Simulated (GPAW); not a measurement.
# CN in line between two Au chains: relaxation, then transmission at several levels

Aim: the conductance of CN in line between two Au chains after relaxation, and whether geometry, basis or functional moves it most.

Method: GPAW LCAO, PAW setups; relaxation of the junction within the symmetry of its start, lead ends held, in the first sound run; inputs show where later runs differ, in GPAW 26.7.0.

### 1. The structure

The cell holds 14 atoms: 12 Au, 1 C and 1 N. Its edges and angles: a = 9.000 Å, b = 9.000 Å, c = 33.634 Å, α = 90.0°, β = 90.0°, γ = 90.0°. Regions: left lead, 6 atoms (6 Au); channel, 2 atoms (1 C and 1 N); right lead, 6 atoms (6 Au). Vacuum lies along a and b. The structure is stacked along c, and the current runs across the ab planes.

### 2. Relaxing the atoms

Transmission follows bond lengths closely, so the atoms between the held lead ends are relaxed first, within whatever symmetry the start has.

run.py

```python
import json
from ase import Atoms
from ase.constraints import FixAtoms
from ase.optimize import BFGS
from gpaw import GPAW, FermiDirac

device = Atoms(
    ['Au', 'Au', 'Au', 'Au', 'Au', 'Au', 'C', 'N', 'Au', 'Au', 'Au', 'Au', 'Au', 'Au'],
    positions=[
        [4.50000, 4.50000, 1.30000],
        [4.50000, 4.50000, 3.90000],
        [4.50000, 4.50000, 6.50000],
        [4.50000, 4.50000, 9.10000],
        [4.50000, 4.50000, 11.70000],
        [4.50000, 4.50000, 14.30000],
        [4.50000, 4.50000, 16.23910],
        [4.50000, 4.50000, 17.41910],
        [4.50000, 4.50000, 19.33410],
        [4.50000, 4.50000, 21.93410],
        [4.50000, 4.50000, 24.53410],
        [4.50000, 4.50000, 27.13410],
        [4.50000, 4.50000, 29.73410],
        [4.50000, 4.50000, 32.33410]],
    cell=[[9.0, 0.0, 0.0], [0.0, 9.0, 0.0], [0.0, 0.0, 33.6341]],
    pbc=True)

device.set_constraint(FixAtoms([0, 1, 2, 3, 4, 9, 10, 11, 12, 13]))
device.calc = GPAW(mode='lcao', basis='dzp', xc='PBE', h=0.18,
                   kpts={'size': (1, 1, 3), 'gamma': True},
                   symmetry={'tolerance': 1e-3, 'extra_ids': [1, 1, 1, 1, 1, 0, 0, 0, 0, 1, 1, 1, 1, 1]},
                   occupations=FermiDirac(0.1), maxiter=250,
                   mixer=dict(beta=0.1, nmaxold=8, weight=100.0),
                   convergence=dict(density=0.0001), txt='relax.txt')
path = []
opt = BFGS(device, maxstep=0.15)
opt.attach(lambda: path.append((device.get_potential_energy(), device.positions.tolist(), device.get_forces().tolist())))
relaxed = bool(opt.run(fmax=0.05, steps=50))
json.dump(dict(relaxed=relaxed, path=path, positions=device.positions.tolist(), moments=device.get_magnetic_moments().tolist(),
               forces=device.get_forces(apply_constraint=False).tolist()), open('result.json', 'w'))
```

On the command line:

```bash
OMP_NUM_THREADS=1 OPENBLAS_NUM_THREADS=1 python run.py
```

Log:

```text
Step          Energy          fmax
BFGS:    0      -29.149622        1.766420
BFGS:    1      -29.189888        1.475482
BFGS:    2      -29.184989        2.361896
BFGS:    3      -29.212223        0.228831
BFGS:    4      -29.212951        0.158061
BFGS:    5      -29.213341        0.146487
BFGS:    6      -29.213493        0.098953
BFGS:    7      -29.213282        0.367009
BFGS:    8      -29.213906        0.176248
BFGS:    9      -29.214154        0.086967
BFGS:   10      -29.214300        0.097964
BFGS:   11      -29.214357        0.041122
```

Wall time 3.7 min (1 thread of Arm Neoverse V2, shared host); peak memory 1.5 GiB.

The steps of the relaxation:

```
step  energy less that of the first step (eV)  largest force (eV/Å)
   1                                   0.0000                1.7664
   2                                  -0.0377                1.4755
   3                                  -0.0287                2.3619
   4                                  -0.0571                0.2288
   5                                  -0.0574                0.1581
   6                                  -0.0571                0.1465
   7                                  -0.0572                0.0990
   8                                  -0.0579                0.3670
   9                                  -0.0581                0.1762
  10                                  -0.0581                0.0870
  11                                  -0.0583                0.0980
  12                                  -0.0585                0.0411
```

The atoms that moved most (Å):

```
atom     dx     dy      dz  length
 Au9  0.000  0.000   0.047   0.047
  C7  0.000  0.000  -0.035   0.035
  N8  0.000  0.000  -0.033   0.033
 Au6  0.000  0.000  -0.026   0.026
```

The relaxation lowered the energy of the cell by 0.0585 eV (energies extrapolated to zero smearing; the optimiser's log prints free energies). The largest force left on a free atom is 0.041 eV/Å.

### 3. GPAW, dzp

Localised orbitals split the wire into layers that couple to their neighbours alone, which is what the Green's function method needs; double zeta with polarisation is the usual level for numbers.

This step: GPAW LCAO, PAW setups; Landauer transmission from Green's functions with principal layers (ASE), zero bias (GPAW 26.7.0).

run.py

```python
import json
import numpy as np
from ase import Atoms
from ase.transport.calculators import TransportCalculator
from gpaw import GPAW, FermiDirac
from gpaw.lcao.tools import get_lcao_hamiltonian
from scipy.linalg import eigh

# The junction with lead layers at both ends, along the third cell vector
device = Atoms(
    ['Au', 'Au', 'Au', 'Au', 'Au', 'Au', 'C', 'N', 'Au', 'Au', 'Au', 'Au', 'Au', 'Au'],
    positions=[
        [4.50000, 4.50000, 1.30000],
        [4.50000, 4.50000, 3.90000],
        [4.50000, 4.50000, 6.50000],
        [4.50000, 4.50000, 9.10000],
        [4.50000, 4.50000, 11.70000],
        [4.50000, 4.50000, 14.27429],
        [4.50000, 4.50000, 16.20387],
        [4.50000, 4.50000, 17.38574],
        [4.50000, 4.50000, 19.38097],
        [4.50000, 4.50000, 21.93410],
        [4.50000, 4.50000, 24.53410],
        [4.50000, 4.50000, 27.13410],
        [4.50000, 4.50000, 29.73410],
        [4.50000, 4.50000, 32.33410]],
    cell=[[9.0, 0.0, 0.0], [0.0, 9.0, 0.0], [0.0, 0.0, 33.6341]],
    pbc=True)

# One principal layer of the lead: the first 3 atoms of the device
lead = Atoms(
    ['Au', 'Au', 'Au'],
    positions=[
        [4.50000, 4.50000, 1.30000],
        [4.50000, 4.50000, 3.90000],
        [4.50000, 4.50000, 6.50000]],
    cell=[[9.0, 0.0, 0.0], [0.0, 9.0, 0.0], [0.0, 0.0, 7.8]],
    pbc=True)

settings = dict(mode='lcao', basis='dzp', xc='PBE', h=0.18,
                occupations=FermiDirac(0.1), maxiter=250,
                mixer=dict(beta=0.1, nmaxold=8, weight=100.0),
                convergence=dict(density=0.0001))
energies = np.arange(-2, 2 + 1e-9, 0.025)
eta = 0.0001
n1, n2 = 1, 1
# k and -k transmit alike, so half of the mesh across the current serves
mesh = [(i, j) for i in range(n1) for j in range(n2) if (i, j) <= (-i % n1, -j % n2)]
weights = np.array([1 if (i, j) == (-i % n1, -j % n2) else 2 for i, j in mesh]) / (n1 * n2)

# [... helper functions left out ...]
fermi_lead = ground_state(lead, (1, 1, 15), 'lead.txt')
fermi_device = ground_state(device, (1, 1, 3), 'device.txt')
# [... loop over the mesh left out, but for ...]
        # Shift the lead onto the potential of the device's first layer
        shift = ((H[:, 0, 0] - H0[:, 0, 0]) / S0[0, 0]).real.mean()
# [...]
kT = 8.617333e-5 * 300
bias = [0.1, 0.2, 0.5, 1.0, 1.5, 2.0]
# [... integrals and printing left out ...]
```

Log:

```text
basis functions: device 206, principal layer 45
Fermi level: lead -4.6464 eV, device -4.6840 eV; lead shifted by -0.0021 eV
largest coupling past the next layer 2.46e-07 eV, largest misfit of the first layer 0.093 eV
  E-E_F (eV)   T (one spin)  [channel counts left out]
    -2.000    1.7479e+00
    -1.975    1.7560e+00
    -1.950    1.7659e+00
    -1.925    1.7771e+00
    -1.900    1.7890e+00
    -1.875    1.8006e+00
    -1.850    1.8109e+00
    -1.825    1.8190e+00
    -1.800    1.8237e+00
    -1.775    1.8243e+00
    -1.750    1.8199e+00
    -1.725    1.8103e+00
    -1.700    1.7954e+00
    -1.675    1.7757e+00
    -1.650    1.7520e+00
    -1.625    1.7252e+00
[...]
1.825    4.4064e-02
     1.850    4.4067e-02
     1.875    4.4072e-02
     1.900    4.4080e-02
     1.925    4.4091e-02
     1.950    4.4104e-02
     1.975    4.4120e-02
     2.000    4.4137e-02
conductance at 300 K: 0.13863 G0 a cell; thermopower 32.06 uV/K
current from the zero-bias T(E) at 0.1 V: 1.0966 uA
current from the zero-bias T(E) at 0.2 V: 2.3832 uA
current from the zero-bias T(E) at 0.5 V: 9.9106 uA
current from the zero-bias T(E) at 1.0 V: 26.808 uA
current from the zero-bias T(E) at 1.5 V: 47.02 uA
current from the zero-bias T(E) at 2.0 V: 71.156 uA
```

It took 61 s on 1 thread; peak memory 1.6 GiB.

This step gave:

- conductance: 0.1386 G₀
- largest coupling past the next principal layer: 2.46e-7 eV
- largest misfit of the first principal layer: 0.09281 eV
- shift that aligns the lead: -0.002078 eV
- basis functions of the junction: 206
- basis functions of a principal layer: 45
- transmission at the Fermi level (one spin): 0.1333

One spin. Transmission, zone mean against energy, zero at the Fermi level:

```
energy (eV)  transmission, zone mean
     -2.000                     1.75
     -1.900                     1.79
     -1.800                     1.82
     -1.775                     1.82
     -1.700                     1.80
     -1.600                     1.70
     -1.500                     1.59
     -1.400                     1.56
     -1.300                     1.74
     -1.250                     1.88
     -1.200                     1.29
     -1.100                     1.33
     -1.000                     1.28
     -0.900                     1.21
     -0.800                     1.14
     -0.700                     1.06
     -0.600                    0.966
     -0.500                    0.865
     -0.400                    0.802
     -0.300                    0.788
     -0.200                    0.703
     -0.100                    0.186
      0.000                    0.133
      0.100                    0.102
      0.200                   0.0838
      0.300                   0.0721
      0.400                   0.0643
      0.500                   0.0589
      0.600                   0.0550
      0.700                   0.0521
      0.800                   0.0495
      0.900                   0.0486
      1.000                   0.0473
      1.100                   0.0463
      1.200                   0.0456
      1.300                   0.0450
      1.400                   0.0446
      1.500                   0.0444
      1.600                   0.0442
      1.700                   0.0441
      1.800                   0.0441
      1.900                   0.0441
      2.000                   0.0441
```

Not self-consistent under bias; the bias window is split evenly. Current through one cell, from the zero-bias transmission against bias:

```
bias (V)  current through one cell, from the zero-bias transmission (μA)
   0.100                                                            1.10
   0.200                                                            2.38
   0.500                                                            9.91
   1.000                                                            26.8
   1.500                                                            47.0
   2.000                                                            71.2
```

Table of transmission of the three most open eigenchannels by energy, zero at the Fermi level:

```
energy (eV)  channel 1  channel 2  channel 3
     -2.000      0.798      0.798      0.151
     -1.800      0.820      0.820      0.183
     -1.600      0.731      0.731      0.236
     -1.400      0.593      0.593      0.376
     -1.200      0.548      0.548      0.198
     -1.000      0.558      0.558      0.167
     -0.800      0.539      0.539     0.0664
     -0.600      0.456      0.456     0.0547
     -0.400      0.329      0.329      0.145
     -0.200      0.273      0.215      0.215
      0.000      0.133    6.5e-12    6.5e-12
      0.200     0.0838          0          0
      0.400     0.0643          0          0
      0.600     0.0550          0          0
      0.800     0.0495          0          0
      1.000     0.0473          0          0
      1.200     0.0456          0          0
      1.400     0.0446          0          0
      1.600     0.0442          0          0
      1.800     0.0441          0          0
      2.000     0.0441          0          0
```

Couplings past the next layer reach 2.5e-7 eV, small enough to drop; the matrix elements of the cell's first layer differ from the bulk lead's by up to 0.093 eV. That layer keeps its own values in the calculation, and only beyond it is the lead taken as perfect. The Fermi levels of lead and junction count from different zeros of potential, one for each periodic cell; with both set to zero, the small remaining shift is what aligns them. Without spin-orbit coupling, which is large for these atoms, channel counts and T are those of the scalar-relativistic bands. By hand: G = 0.1386 × 77.48 μS = 10.7 μS, a resistance of 93.1 kΩ; at 0.1 V a linear junction would pass 1.07 μA, and the integral over the bias window gives 1.10 μA.

### 4. Single-zeta polarised basis

One radial function a shell plus polarisation makes the matrices smaller; the question is what that costs.

Edit run.py of step 3 so:

```diff
@@ -39,3 +39,3 @@
 
-settings = dict(mode='lcao', basis='dzp', xc='PBE', h=0.18,
+settings = dict(mode='lcao', basis='szp(dzp)', xc='PBE', h=0.18,
                 occupations=FermiDirac(0.1), maxiter=250,
```

Log:

```text
basis functions: device 126, principal layer 27
Fermi level: lead -4.4850 eV, device -4.5772 eV; lead shifted by -0.0020 eV
largest coupling past the next layer 2.47e-07 eV, largest misfit of the first layer 0.078 eV
  E-E_F (eV)   T (one spin)  [channel counts left out]
    -2.000    1.5009e+00
    -1.975    1.4748e+00
    -1.950    1.4445e+00
    -1.925    1.4107e+00
    -1.900    1.3748e+00
    -1.875    1.3381e+00
    -1.850    1.3023e+00
    -1.825    1.2687e+00
    -1.800    1.2389e+00
    -1.775    1.2142e+00
    -1.750    1.1958e+00
    -1.725    1.1848e+00
    -1.700    1.1823e+00
    -1.675    1.1891e+00
    -1.650    1.2055e+00
    -1.625    1.2310e+00
[...]
1.825    5.8068e-02
     1.850    5.8155e-02
     1.875    5.8247e-02
     1.900    5.8343e-02
     1.925    5.8444e-02
     1.950    5.8548e-02
     1.975    5.8657e-02
     2.000    5.8770e-02
conductance at 300 K: 0.13841 G0 a cell; thermopower 30.06 uV/K
current from the zero-bias T(E) at 0.1 V: 1.0972 uA
current from the zero-bias T(E) at 0.2 V: 2.3761 uA
current from the zero-bias T(E) at 0.5 V: 8.129 uA
current from the zero-bias T(E) at 1.0 V: 17.363 uA
current from the zero-bias T(E) at 1.5 V: 26.433 uA
current from the zero-bias T(E) at 2.0 V: 36.49 uA
```

Wall time 53 s (1 thread); peak memory 1.6 GiB.

Numbers from this step:

```yaml
conductance: 0.1384 G₀
largest_coupling_past_the_next_principal_layer: 2.47e-7 eV
largest_misfit_of_the_first_principal_layer: 0.07822 eV
shift_that_aligns_the_lead: -0.002039 eV
basis_functions_of_the_junction: 126
basis_functions_of_a_principal_layer: 27
transmission_at_the_fermi_level_one_spin: 0.1325
```

One spin. Table of transmission, zone mean by energy, zero at the Fermi level:

```
energy (eV)  transmission, zone mean
     -2.000                     1.50
     -1.800                     1.24
     -1.600                     1.26
     -1.550                     1.30
     -1.400                    0.523
     -1.200                    0.500
     -1.000                    0.479
     -0.800                    0.447
     -0.600                    0.394
     -0.400                    0.384
     -0.225                    0.517
     -0.200                    0.487
      0.000                    0.133
      0.200                   0.0900
      0.400                   0.0732
      0.600                   0.0653
      0.800                   0.0626
      1.000                   0.0589
      1.200                   0.0578
      1.400                   0.0574
      1.600                   0.0575
      1.800                   0.0580
      2.000                   0.0588
```

Not self-consistent under bias; the bias window is split evenly. Current through one cell, from the zero-bias transmission against bias:

```
bias (V)  current through one cell, from the zero-bias transmission (μA)
   0.100                                                            1.10
   0.200                                                            2.38
   0.500                                                            8.13
   1.000                                                            17.4
   1.500                                                            26.4
   2.000                                                            36.5
```

Transmission of the three most open eigenchannels against energy, zero at the Fermi level:

```
energy (eV)  channel 1  channel 2  channel 3
     -2.000      0.617      0.617      0.268
     -1.900      0.528      0.528      0.318
     -1.800      0.423      0.423      0.394
     -1.700      0.520      0.331      0.331
     -1.600      0.728      0.267      0.267
     -1.500      0.706      0.228      0.228
     -1.400      0.207      0.207      0.110
     -1.300      0.199      0.199    0.00224
     -1.200      0.200      0.200      0.101
     -1.100      0.205      0.205     0.0783
     -1.000      0.211      0.211     0.0561
     -0.900      0.220      0.220     0.0354
     -0.800      0.210      0.210     0.0276
     -0.700      0.196      0.196     0.0288
     -0.600      0.178      0.178     0.0386
     -0.500      0.158      0.158     0.0613
     -0.400      0.143      0.143     0.0990
     -0.300      0.148      0.132      0.132
     -0.200      0.253      0.117      0.117
     -0.100      0.179     0.0399     0.0399
      0.000      0.133    1.8e-11    1.8e-11
      0.100      0.106          0          0
      0.200     0.0900          0          0
      0.300     0.0799          0          0
      0.400     0.0732          0          0
      0.500     0.0686          0          0
      0.600     0.0653          0          0
      0.700     0.0630          0          0
      0.800     0.0626          0          0
      0.900     0.0598          0          0
      1.000     0.0589          0          0
      1.100     0.0582          0          0
      1.200     0.0578          0          0
      1.300     0.0575          0          0
      1.400     0.0574          0          0
      1.500     0.0574          0          0
      1.600     0.0575          0          0
      1.700     0.0577          0          0
      1.800     0.0580          0          0
      1.900     0.0583          0          0
      2.000     0.0588          0          0
```

The conductance equals that of the dzp run to 0.2 %.

### 5. Minimal basis

One function for each valence shell of the setup, as for a first survey of a large system.

Edit run.py of step 4 so:

```diff
@@ -39,3 +39,3 @@
 
-settings = dict(mode='lcao', basis='szp(dzp)', xc='PBE', h=0.18,
+settings = dict(mode='lcao', basis='sz(dzp)', xc='PBE', h=0.18,
                 occupations=FermiDirac(0.1), maxiter=250,
```

Log:

```text
basis functions: device 80, principal layer 18
Fermi level: lead -4.4266 eV, device -4.5025 eV; lead shifted by -0.0027 eV
largest coupling past the next layer 2.47e-07 eV, largest misfit of the first layer 0.065 eV
  E-E_F (eV)   T (one spin)  [channel counts left out]
    -2.000    1.0968e+00
    -1.975    1.0714e+00
    -1.950    1.0469e+00
[...]
1.975    6.4975e-02
     2.000    6.5289e-02
conductance at 300 K: 0.12547 G0 a cell; thermopower 29.85 uV/K
current from the zero-bias T(E) at 0.1 V: 0.99485 uA
current from the zero-bias T(E) at 0.2 V: 2.1579 uA
current from the zero-bias T(E) at 0.5 V: 7.6858 uA
current from the zero-bias T(E) at 1.0 V: 16.318 uA
current from the zero-bias T(E) at 1.5 V: 23.967 uA
current from the zero-bias T(E) at 2.0 V: 31.928 uA
```

Run time: 47 s. Hardware: 1 thread; peak memory 1.5 GiB.

This step gave:

```yaml
conductance: 0.1255 G₀
largest_misfit_of_the_first_principal_layer: 0.06519 eV
shift_that_aligns_the_lead: -0.002660 eV
basis_functions_of_the_junction: 80
basis_functions_of_a_principal_layer: 18
transmission_at_the_fermi_level_one_spin: 0.1200
```

The conductance, 0.125 G₀, lies 9.5 % below that of the dzp run.

(Part 1 of 2 ends here.)

[Logs are printed without paths, hosts, clocks, repeated set-up lines and the standing remarks that a program may print on its own settings, such as how far it seeks lower states.]

[Hosts, paths, dates, database ids (printed as entryN), source tags and the programs' standing remarks are cut or masked in the printed files.]
